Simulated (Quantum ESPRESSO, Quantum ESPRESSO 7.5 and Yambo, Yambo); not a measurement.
## MoSeS (2H monolayer (Janus)): Bethe-Salpeter spectra with Yambo

Aim: the absorption spectrum of MoSeS (2H monolayer (Janus)) with electron-hole interaction, and what each part of the kernel does.

Program: Quantum ESPRESSO 7.5 and Yambo 5.3.0. Level of theory: PBE and many-body steps on it, plane waves. Results are calculated unless marked as measured.

### Step 1. Set-up

The cell holds 3 atoms: 1 Mo, 1 S and 1 Se. Its edges and angles: a = 3.252 Å, b = 3.252 Å, c = 16.000 Å, α = 90.0°, β = 90.0°, γ = 120.0°. It derives from  ([{'formula': 'MoS2', 'spacegroup': 194, 'source': 'prototype of the bulk crystal'}, {'formula': 'MoSe2', 'spacegroup': 194, 'source': 'prototype of the bulk crystal'}]). Vacuum lies along c.

The structure was relaxed with PBE. The runs that relaxed it are not among those shown.

### Step 2. Empty states on the mesh, 9×9×1 mesh, 102 bands

This step: Quantum ESPRESSO 7.5; DFT, PBE with spin-orbit coupling, plane waves, norm-conserving pseudopotentials.

The sums over transitions need many empty states on a uniform mesh; this step solves for them.

Input file pw.in:

```
&control
  calculation = 'nscf'
  prefix = 'x'
  outdir = 'o'
  pseudo_dir = 'pseudo'
/
&system
  ibrav = 0
  nat = 3
  ntyp = 3
  ecutwfc = 104.0
  nbnd = 102
  force_symmorphic = .true.
  noncolin = .true.
  lspinorb = .true.
/
&electrons
  conv_thr = 1e-9
  electron_maxstep = 80
  diago_full_acc = .true.
  diago_thr_init = 5e-6
/
ATOMIC_SPECIES
  Mo 95.95 Mo.upf
  S 32.06 S.upf
  Se 78.971 Se.upf
CELL_PARAMETERS angstrom
  3.2520935078 0.0000000001 0.0000000000
  -1.6260467539 2.8163955932 0.0000000000
  0.0000000000 0.0000000000 16.0000000000
ATOMIC_POSITIONS crystal
  Mo 0.3333333333 0.6666666667 0.5036921170
  S 0.6666666667 0.3333333333 0.5991880264
  Se 0.6666666667 0.3333333333 0.3971198566
K_POINTS automatic
  9 9 1 0 0 0
```

Command:

```bash
OMP_NUM_THREADS=1 mpirun -n 8 pw.x -nk 4 -in pw.in > pw.out
```

The program printed:

```text
Program PWSCF v.7.5 starts

     This program is part of the open-source Quantum ESPRESSO suite
     for quantum simulation of materials; please cite
         "P. Giannozzi et al., J. Phys.:Condens. Matter 21 395502 (2009);
         "P. Giannozzi et al., J. Phys.:Condens. Matter 29 465901 (2017);
         "P. Giannozzi et al., J. Chem. Phys. 152 154105 (2020);
     in publications or presentations arising from this work. More details at

     Atomic positions and unit cell read from directory:
     o/x.save/

     Message from routine setup:
[...]
15.7758  15.7769  15.8098  15.8170  17.3535  17.3562  17.7872  17.7883
    18.0829  18.0963  18.3526  18.3574  19.1770  19.1889  20.0702  20.0731
    20.8494  20.8509  20.9499  20.9526  21.2847  21.2868

          k =-0.0000 0.3849 0.0000 ( 17715 PWs)   bands (ev):

     [... further k-points ...]

     highest occupied, lowest unoccupied level (ev):     1.2343    2.7061

     XML data file, pseudopotentials, collected wavefunctions

=------------------------------------------------------------------------------=
   JOB DONE.
=------------------------------------------------------------------------------=
```

Run time: 46 s. Hardware: 8 MPI ranks of Arm Neoverse V2, shared host; peak memory 1.9 GiB.

Numbers from this step:

```
gap                                                           : 1.472 eV
k of the valence top                                          : 0.3333, 0.3333, 0
k of the conduction bottom                                    : 0.3333, 0.3333, 0
least direct gap                                              : 1.472 eV
k points computed                                             : 12
lowest point of the top converged band, above the valence top : 17.58 eV
```

On this mesh the gap is 1.472 eV.

The density comes from a self-consistent run that is not shown, made with spin-orbit coupling and fully relativistic files.

### Step 3. Conversion and set-up

This step: Yambo 5.3.0; conversion and set-up on PBE with spin-orbit coupling, plane waves, norm-conserving pseudopotentials.

The states are converted to the many-body program's format and the q mesh is built.

Command:

```bash
(cd o/x.save; p2y > p2y.log; mv SAVE ../..); yambo > setup.log
```

The program printed:

```text
 Yambo, version 5.3.0

 [02] CORE Variables Setup
 =========================

  [02.01] Unit cells
  ==================

  Cell kind             :  HCP
  Atoms in the cell     :  Mo  S  Se
  number of Mo atoms    :  1
  number of S  atoms    :  1
  number of Se atoms    :  1

  List of atomic masses
  Mass of Mo    :  95.95000
  Mass of S     :  32.06000
  Mass of Se    :  78.97100

  List of atomic coordinates    : [cc]
  Mo1       : -0.30728E-09   3.5481       15.229      order 1
  S1       :   3.07278   1.77407  18.11682  order 2
[...]
K/Q-points units:
 rlu = crystal or reduced units; cc = cartesian coordinates; iku = interal k-units

 Q [ 1]         [rlu]:  0.000000  0.000000  0.000000
 Q [ 2]         [rlu]: -0.37248E-18  0.11111       0.0000
 Q [ 3]         [rlu]: -0.74497E-18  0.22222       0.0000
[...]
Q [ 8]         [rlu]:  0.111111  0.333333  0.000000
 Q [ 9]         [rlu]:  0.111111  0.444444  0.000000
 Q [10]         [rlu]:  0.222222  0.222222  0.000000
 Q [11]         [rlu]:  0.222222  0.333333  0.000000
 Q [12]         [rlu]:  0.333333  0.333333  0.000000

  [03.01] X indexes
  =================

   [03.01.01] Sigma indexes
   ========================

 [06] Game Over & Game summary
```

### Step 4. Screening and self-energy, 9×9×1 mesh, 102 bands, screening to 68 eV

Now the one-shot GW correction: screening in the RPA, then the self-energy of the levels asked for.

This step: G0W0 on PBE with spin-orbit coupling, plane waves, norm-conserving pseudopotentials.

Input file gw1.in:

```
HF_and_locXC
gw0
dyson
ppa
em1d
rim_cut
rim_w
RandQpts= 3000000
RandGvec= 100 RL
CUTGeo= "slab z"
RandGvecW= 9 RL
EXXRLvcs= 104 Ry
VXCRLvcs= 416 Ry
Chimod= "HARTREE"
% BndsRnXp
 1 | 102 |
%
NGsBlkXp= 5 Ry
% LongDrXp
 1 | 1 | 0 |
%
% GbndRnge
 1 | 102 |
%
DysSolver= "n"
ExtendOut
PPAPntXp= 27.21138 eV
% QPkrange
 12 | 12 | 41 | 48 |
 1 | 1 | 41 | 48 |
%
```

Command:

```bash
OMP_NUM_THREADS=4 mpirun -n 2 yambo -F gw1.in -J gw1 -C gw1 > gw1.log
```

The program printed:

```text
 Yambo, version 5.3.0

 [02] CORE Variables Setup
 =========================

  [... cell, symmetries and grids as in the set-up ...]

  [02.05] Energies & Occupations
  ==============================

  [X] === General ===
  [X] Electronic Temperature                        :  0.000000  0.000000 [eV K]
  [X] Bosonic    Temperature                        :  0.000000  0.000000 [eV K]
  [X] Finite Temperature mode                       : no
  [X] El. density                                   :  0.30025E+24 [cm-3]
[...]
QP @ state[ 1 ] b range                          :   41   48
  QP @ state[ 2 ] K range                          :  12  12
  QP @ state[ 2 ] b range                          :   41   48
  GF energies kind                                 : Perdew, Burke & Ernzerhof(X)+Perdew, Burke & Ernzerhof(C)
  GF WF`s kind                                     : Perdew, Burke & Ernzerhof(X)+Perdew, Burke & Ernzerhof(C)
  Xs energies kind                                 : Perdew, Burke & Ernzerhof(X)+Perdew, Burke & Ernzerhof(C)
  Xs WF`s kind                                     : Perdew, Burke & Ernzerhof(X)+Perdew, Burke & Ernzerhof(C)

 [14] Game Over & Game summary
```

This step gave:

| Quantity | Value |
| --- | --- |
| G0W0 gap on the points computed | 2.332 eV |
| starting gap on the mesh | 1.472 eV |
| k of the valence top | 0.3333, 0.3333, 0 |
| k of the conduction bottom | 0.3333, 0.3333, 0 |
| least direct G0W0 gap on the computed points | 2.332 eV |

The gap on the mesh goes from 1.47 eV to 2.33 eV, a correction of +0.86 eV.

The gap opens by 0.860 eV; the next steps shift the empty bands rigidly by 0.860 eV.

### Step 5. Excitons

Optical absorption needs the electron-hole interaction, solved here in a basis of vertical transitions on the mesh.

This step: Bethe-Salpeter equation on PBE with a scissors shift with spin-orbit coupling, plane waves, norm-conserving pseudopotentials.

Input file bse2.in:

```
optics
bss
bse
em1s
dipoles
rim_cut
rim_w
RandQpts= 3000000
RandGvec= 100 RL
CUTGeo= "slab z"
RandGvecW= 9 RL
Chimod= "HARTREE"
BSKmod= "SEX"
BSEmod= "resonant"
BSSmod= "d"
BSENGexx= 30 Ry
BSENGBlk= 5 Ry
% BSEQptR
 1 | 1 |
%
% BSEBands
 39 | 52 |
%
% BEnRange
 0 | 7 | eV
%
% BDmRange
 0.1 | 0.1 | eV
%
BEnSteps= 141
% BLongDir
 1 | 0 | 0 |
%
% BndsRnXs
 1 | 70 |
%
NGsBlkXs= 5 Ry
% LongDrXs
 1 | 1 | 0 |
%
% KfnQP_E
 0.86 | 1.0 | 1.0 |
%
WRbsWF
```

Command:

```bash
OMP_NUM_THREADS=4 mpirun -n 2 yambo -F bse2.in -J bse2 -C bse2 > bse2.log
```

The program printed:

```text
 Yambo, version 5.3.0

 [02] CORE Variables Setup
 =========================

  [... cell, symmetries and grids as in the set-up ...]

  [02.05] Energies & Occupations
  ==============================

  [X] === General ===
  [X] Electronic Temperature                        :  0.000000  0.000000 [eV K]
  [X] Bosonic    Temperature                        :  0.000000  0.000000 [eV K]
  [X] Finite Temperature mode                       : no
  [X] El. density                                   :  0.30025E+24 [cm-3]
  [X] Fermi Level                                   :  1.234250 [eV]

  [X] === Gaps and Widths ===
  [X] Conduction Band Min                           :  1.471802 [eV]
  [X] Valence Band Max                              :  0.000000 [eV]
  [X] Filled Bands                                  :   44
  [X] Empty Bands                                   :   45  102
  [X] Direct Gap                                    :  1.471802 [eV]
  [X] Direct Gap localized at k                     :  12
  [X] Indirect Gap                                  :  1.471802 [eV]
  [X] Indirect Gap between kpts                     :  12  12
  [X] Last valence band width                       :  0.950794 [eV]
  [X] 1st conduction band width                     :  1.188953 [eV]

 [03] Transferred momenta grid and indexing
 ==========================================

 [BZ sampling] Q-grid is User defined and/or read from the database

 IBZ Q-points                                      :  12
 BZ  Q-points                                      :   81

 K/Q-points units:
 rlu = crystal or reduced units; cc = cartesian coordinates; iku = interal k-units

 Q [ 1]         [rlu]:  0.000000  0.000000  0.000000
 Q [ 2]         [rlu]: -0.37248E-18  0.11111       0.0000
 Q [ 3]         [rlu]: -0.74497E-18  0.22222       0.0000
 Q [ 4]         [rlu]: -0.11175E-17  0.33333       0.0000
 Q [ 5]         [rlu]: -0.14899E-17  0.44444       0.0000
 Q [ 6]         [rlu]:  0.111111  0.111111  0.000000
 Q [ 7]         [rlu]:  0.111111  0.222222  0.000000
 Q [ 8]         [rlu]:  0.111111  0.333333  0.000000
 Q [ 9]         [rlu]:  0.111111  0.444444  0.000000
 Q [10]         [rlu]:  0.222222  0.222222  0.000000
 Q [11]         [rlu]:  0.222222  0.333333  0.000000
 Q [12]         [rlu]:  0.333333  0.333333  0.000000

  [03.01] X + BSE indexes
  =======================

   [03.01.01] Sigma indexes
   ========================

 [04] Coloumb potential Random Integration (RIM)
 ===============================================

 Performing RIM of v_slab

  [04.01] RIM initialization
  ==========================

  * Diagonal components only detected *

  8 x (sBL volume)        :  0.024773 [a.u.]
  sBZ random points       :  3000000
  Points outside the sBZ  :  24001124
  RL volume               :  0.250822 [a.u.]
  Integrated volume       :  0.250811 [a.u.]

  [04.02] RIM integrals
  =====================

  Gamma point sphere radius             :  0.030800 [a.u.]
  Points outside the sphere             :  2398760
  [Int_sBZ(q=0) 1/q^2]*(Vol_sBZ)^(-1/3) =:  7.357324
                                 should be <:  7.795600

  Summary of Coulomb integrals for non-metallic bands |Q|[au] RIM/Bare

  Q [1] 0.100000E-4 0.943779 * Q [2] 0.131173 0.942365
  Q [6] 0.227199 1.005655 * Q [3] 0.262346 1.011400
  Q [7] 0.347051 1.013540 * Q [4] 0.393519 1.012379
  Q [10] 0.454397 1.010283 * Q [8] 0.472951 1.009718
  Q [5] 0.524692 1.008232 * Q [11] 0.571770 1.007012
  Q [9] 0.601111 1.006407 * Q [12] 0.681596 1.004993
  Non-periodic chartesian directions : none
  Optical renormalization            :  30.23562 [au]
  Polarizability dimension           : length

 [05] Coloumb potential CutOffslab
 =================================

 Cut directionsZ
 Slab Cutoff:Z
 Symmetry test passed : yes

 [06] External/Internal QP corrections
 =====================================

 [QP_apply] Action to be applied: USER defined scissor

  [06.01]  QP corrections report
  ==============================

  [K+QP] === General ===
[...]
[WR./bse2//ndb.em1s]------------------------------------------------------------
  Brillouin Zone Q/K grids (IBZ/BZ)                :   12   81   12   81
  RL vectors                                       :  21345 [WF]
  Coulomb cutoff potential                         : slab z
  Electronic Temperature                           :  0.000000 [K]
  Bosonic    Temperature                           :  0.000000 [K]
  Static diel. fun.  energies                      : Perdew, Burke & Ernzerhof(X)+Perdew, Burke & Ernzerhof(C)
  wavefunctions                                    : Perdew, Burke & Ernzerhof(X)+Perdew, Burke & Ernzerhof(C)
  Global Gauge                                     : length
  X matrix size                                    :  191
  X band range                                     :    1   70
  X e/h energy range                               : -1.000000 -1.000000 [eV]
  X Time ordering                                  : T
  X Hxc Kernel                                     : HARTREE
  X Drude frequency                                :  0.000000  0.000000
  X poles                                          :  100.0000 [o/o]
  RL vectors in the sum                            :  21345
  [r,Vnl] included                                 : yes
  Field direction                                  :  0.707107E-5  0.707107E-5   0.00000
  BZ energy Double Grid                            : no
  BZ energy DbGd points                            : 0
  BZ Q point size factor                           : -1.000000
  X Optical Averaged directions                    : none

 [09] Bethe Salpeter Equation driver
 ===================================

 [WARNING] Coulomb cutoff at q=0. Default/Suggested Lkind= bar

  [09.01] Bethe Salpeter Equation @q1
  ===================================

   [09.01.01] Transition pre-analysis @q1
   ======================================

   [09.01.02] Transition Groups build-up @q1
   =========================================

   [BSK] Transition groups (total):  24
   [BSK] Size (resonant):   3888
   [BSK]         (total):   3888
   [BSK] N. of matrices :  1

   [09.01.03] Loading Dipoles @q1
   ==============================

   [09.01.04] Independent Particles properties @q1
   ===============================================

   Optical renormalization       :  30.23562 [a.u.]
   Polarizability dimension      : length

   ==========================================================

   [BSE] Exchange components :  2825
   [BSE] Correlation components :   191   627

    [09.01.05.01] RIM-W interpolation
    =================================

    [WARNING] RIM-W works only for 2D semiconductors with slab cutoff
    Found compatible q grid: 2D
    q_min[ 1 ]:  0.11111      0.64209E-11   0.0000     [rlu]
     0.111111  0.055556  0.000000 [iku]
    q_min[ 2 ]:  0.37248E-18  0.11111       0.0000     [rlu]
    -0.39452E-11  0.11111       0.0000     [iku]
    G-vectors :   9
    G-vectors loaded:   61
    Number of interpolated frequencies:  1

    Evaluating coefficients q = 0

    [09.01.05.02] RIM-W integrals
    =============================

    8 x (sBL volume)        :  0.024773 [a.u.]
    sBZ random points       :  3000000
    Points outside the sBZ  :  24001124
    RL volume               :  0.250822 [a.u.]
    Integrated volume       :  0.250811 [a.u.]

    [09.01.05.03] RIM integrals
    ===========================

    Comparison between head Wc = W - v averages: < Wc > [au] RIM-W/RIM

     < -Wc [Q = 1] > 0.293418E-1 0.472942E-4 * < -Wc [Q = 2] > 0.005347 0.005234
     < -Wc [Q = 3] > 0.001109 0.001092 * < -Wc [Q = 4] > 0.395313E-3 0.391847E-3
     < -Wc [Q = 5] > 0.180052E-3 0.178990E-3 * < -Wc [Q = 6] > 0.001572 0.001544
     < -Wc [Q = 7] > 0.549024E-3 0.543595E-3 * < -Wc [Q = 8] > 0.241261E-3 0.239838E-3
     < -Wc [Q = 9] > 0.121483E-3 0.120914E-3 * < -Wc [Q = 10] > 0.269775E-3 0.268200E-3
     < -Wc [Q = 11] > 0.141497E-3 0.140914E-3 * < -Wc [Q = 12] > 0.831909E-4 0.828854E-4

    Comparison between head Wc = W - v averages: < Wc > [au] RIM-W/RIM

     < -Wc [G = 1,G`=0] > 0.293418E-1 0.472942E-4 * < -Wc [G = 2,G`=0] >-0.001352 0.000000
     < -Wc [G = 3,G`=0] >-0.001352 0.000000 * < -Wc [G = 4,G`=0] >-0.430958E-5  0.00000
     < -Wc [G = 5,G`=0] >-0.430917E-5  0.00000 * < -Wc [G = 6,G`=0] > 0.101172E-3  0.00000
     < -Wc [G = 7,G`=0] > 0.101172E-3  0.00000 * < -Wc [G = 8,G`=0] >-0.147256E-4  0.00000
     < -Wc [G = 9,G`=0] >-0.147258E-4  0.00000

    [09.01.05.04] Screened interaction header I/O
    =============================================

    [09.01.05.05] Main kernel loop
    ==============================

    [09.01.05.06] Wave-Function Phases
    ==================================

    [BSE] WF phases found       :  83.23413 [o/o]

   [09.01.06] BSE solver(s) @q1
   ============================

   [09.01.07] Diago Solver @q1
   ===========================

 [12] Game Over & Game summary
```

Numbers from this step:

- transitions in the window: 3888
- direct gap of the transition levels: 2.332 eV
- lowest state: 1.661 eV
- first strong exciton (over a fiftieth of the strongest listed): 1.661 eV
- binding of the lowest state below the direct gap: 0.6711 eV

The lowest state lies at 1.661 eV, 0.671 eV under the direct gap.

Lines within 3 meV are set at the lowest of them, and the highest group, which the list may cut short, is left out. Lines of the exciton spectrum (strongest = 100):

```
position (eV)  lines merged  strength, relative
        1.661             4                  97
        1.816             2                 0.0
        1.843             2                 100
        2.117             2                 0.0
        2.163             2                  77
        2.174             2                 0.6
        2.193             1                 0.0
        2.226             3                 1.0
        2.245             2                 0.3
        2.250             2                 0.4
```

The Im polarisability of the sheet has structure finer than the step of the table below, so its rows give means over 0.25 eV, whole bins alone (the curve runs from 0 to 7 eV). Peaks (eV: height): BSE 2.850: 35.0, 4.100: 17.9; no electron-hole interaction 3.750: 27.7, 4.800: 18.8.

Sheet polarisability (bohr); field along x; broadening 0.1 eV; transition window only. Limits: finite bands, cutoff and mesh; exciton not shown settled in the k mesh. Im polarisability of the sheet against photon energy; means over each step:

```
photon energy (eV)    BSE  no electron-hole interaction
              0.25  0.253                         0.143
              0.50  0.318                         0.167
              0.75  0.417                         0.200
              1.00  0.588                         0.245
              1.25  0.971                         0.309
              1.50   2.79                         0.410
              1.75   6.43                         0.594
              2.00   6.11                          1.08
              2.25   13.1                          3.73
              2.50   21.6                          5.14
              2.75   30.1                          5.92
              3.00   30.0                          14.5
              3.25   20.0                          20.5
              3.50   17.2                          22.1
              3.75   14.1                          26.2
              4.00   15.4                          18.8
              4.25   13.2                          16.0
              4.50   8.09                          13.8
              4.75   6.08                          17.1
              5.00   6.97                          15.1
              5.25   3.85                          9.67
              5.50   2.56                          7.77
              5.75   3.31                          9.43
              6.00   2.05                          4.86
              6.25   1.04                          3.57
              6.50  0.474                          4.93
              6.75  0.282                          2.96
```

(Continued in part 2 of 3.)

[Paths, hosts, dates, memory and timing lines, banners, echoed tables and standing remarks are left out of the program output.]

[Logs are printed without paths, hosts, clocks, repeated set-up lines and the standing remarks that a program may print on its own settings, such as how far it seeks lower states.]

[Runs of the session that timed out or met a known fault of the program may be left out.]

[Hosts, paths, dates, database ids (printed as entryN), source tags and the programs' standing remarks are cut or masked in the printed files.]
